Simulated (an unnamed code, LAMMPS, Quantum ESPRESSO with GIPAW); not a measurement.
# From local structure to NMR parameters in B16K2O25

The model is a borate glass of 43 atoms, B16K2O25, relaxed by DFT.

```
B K O
1.0
     8.08695   -1.76758   -0.57111
    -1.76758    8.78396    0.45663
    -0.57111    0.45663    8.13505
B K O
16 2 25
Direct
  0.67176 0.28367 0.55567
  0.47621 0.70481 0.81062
  0.77276 0.20577 0.00172
  0.77676 0.32386 0.27180
  0.84609 0.80941 0.41649
  0.58648 0.59268 0.08816
  0.08641 0.32504 0.88414
  0.77787 0.57306 0.64047
  0.91079 0.73143 0.16158
  0.23659 0.25103 0.44204
  0.60103 0.02098 0.75914
  0.22859 0.47654 0.61880
  0.30209 0.35345 0.14884
  0.05604 0.98725 0.60327
  0.05304 0.56076 0.36404
  0.96161 0.78984 0.85033
  0.36649 0.89511 0.41964
  0.32570 0.06273 0.99662
  0.28131 0.39311 0.50632
  0.05544 0.69469 0.26265
  0.16015 0.58920 0.51122
  0.88779 0.93808 0.51936
  0.65147 0.07228 0.91632
  0.62429 0.12226 0.61679
  0.20295 0.10527 0.54270
  0.78213 0.64883 0.48472
  0.70121 0.23315 0.13238
  0.93942 0.29200 0.96649
  0.23472 0.23544 0.27345
  0.23473 0.31769 0.98498
  0.38435 0.56899 0.73032
  0.50128 0.85962 0.72923
  0.83719 0.64900 0.78672
  0.08524 0.36289 0.71987
  0.98621 0.82494 0.00985
  0.87429 0.84465 0.25631
  0.66042 0.30107 0.38578
  0.08678 0.90996 0.75348
  0.55867 0.70587 0.96950
  0.44962 0.48983 0.17987
  0.95433 0.40442 0.30944
  0.70803 0.40337 0.66048
  0.74780 0.58605 0.13089
```

Atoms are numbered through the whole cell, in this order.

```tsv
atom	surroundings	further	mean bond (Å)	bridge angle (°)
B1	B[3]	next 3 B	1.374	137
B2	B[3]	next 3 B	1.375	141
B3	B[3]	next 3 B	1.374	143
B4	B[3]	next 3 B	1.378	133
B5	B[3]	next 3 B	1.381	124
B6	B[3]	next 3 B	1.377	131
B7	B[3]	next 3 B	1.377	140
B8	B[3]	next 3 B	1.377	137
B9	B[4]	next 4 B	1.479	127
B10	B[3]	next 3 B	1.377	136
B11	B[3]	next 3 B	1.372	141
B12	B[4]	next 4 B	1.480	138
B13	B[3]	next 3 B	1.375	133
B14	B[3]	next 3 B	1.374	126
B15	B[3]	next 3 B	1.378	130
B16	B[3]	next 3 B	1.376	134
K17	K[5]	-	2.766	-
K18	K[6]	-	2.854	-
```

**Question.** What NMR parameters does DFT with PBE give for these sites (GIPAW shieldings, PAW field gradients)?

Reference lines, from the same functional and files: 11B: δ = (94.1 − σ) / 0.982, zero at BF3·OEt2, fitted to 4 measured sites in BN, Ca(BH4)2, CaB2Si2O8 and Na2Al2B2O7, with a scatter of 0.19 ppm (standard error over the points kept). Those crystals were relaxed in atoms and cell by the unnamed code on the PAW set used for this model (soft_1). The σ that goes into the line is σ_iso plus the shape term of a spherical sample, 6.9 ppm here. NaBH4 (an ordered model of a disordered phase, 8 ppm off the line) was left out of the boron fit.

σ_iso holds no macroscopic shape term. C_Q is for 39K and 11B.

```tsv
atom	σ_iso (ppm)	span (ppm)	δ_iso (ppm)	C_Q (MHz)	η_Q
B1	74.6	20.4	12.8	2.55	0.12
B2	79.2	29.8	8.2	2.13	0.39
B3	77.8	19.0	9.6	2.21	0.22
B4	76.2	14.7	11.2	2.42	0.08
B5	71.5	38.9	16.0	2.54	0.48
B6	71.0	25.1	16.4	2.74	0.33
B7	77.0	40.6	10.3	2.24	0.50
B8	74.5	10.8	12.9	2.48	0.07
B9	88.0	6.9	-0.8	0.23	0.36
B10	75.9	35.6	11.5	2.38	0.35
B11	75.7	10.1	11.7	2.38	0.19
B12	90.1	4.5	-2.9	0.20	0.93
B13	73.5	12.7	14.0	2.56	0.12
B14	73.8	12.6	13.7	2.55	0.05
B15	72.5	19.4	14.9	2.42	0.38
B16	74.1	32.5	13.3	2.30	0.46
K17	1221.5	46.6	-	-5.12	0.77
K18	1220.6	56.5	-	3.82	0.99
```

Higher coordination shields B: the mean shift drops by 14 ppm for each further neighbour. Planar BO3 has the far larger coupling (P_Q 2.5 against 0.2 MHz), which broadens its line and pulls it towards the narrow BO4 line, the more so the weaker the magnet. Over the 14 sites of class B[3], δ_iso falls with the mean bridging angle, by 0.33 ppm for each degree (correlation -0.79). A cell this small, quenched at 100 K/ps, samples local units but gives no reliable shares of them. Strain and the lack of motion tend to raise the couplings of tetrahedral and modifier sites above measured ones. The response used a single k-point, (¼, ¼, ¼). In tests on three oxide cells of about 25 atoms that left errors of 1 to 3.5 ppm on Si and Al, under 1 ppm on B, Li and H and 5 to 12 ppm on O (r.m.s., against a shifted 2×2×2 mesh); other nuclei were not tested. Spans missed by up to 10 ppm on Si and Al and by tens of ppm on O, so none are given for anions.

Wall times in the study that this comes from, which may hold more runs than are used here (PBE, K2B16O25, 43 atoms), on shared hosts:

| program | run | k-mesh | cutoff | hardware | wall time |
| --- | --- | --- | --- | --- | --- |
| unnamed code | SCF and fields at the nuclei | 2×2×2 | 420 eV | 4 threads of Arm Neoverse V1 | 27 s |

Each time is that of one step. Some steps read the files of earlier runs, which need not all be listed here.

[Logs are printed without paths, hosts, clocks, repeated set-up lines and the standing remarks that a program may print on its own settings, such as how far it seeks lower states.]

[Hosts, paths, dates, database ids (printed as entryN), source tags and the programs' standing remarks are cut or masked in the printed files.]

[Where a shifted k mesh is named, it is that of the shielding runs; field gradients and relaxations by the unnamed code can have run on the unshifted mesh.]

[This study's Quantum ESPRESSO runs used a patched development version (8.0dev).]
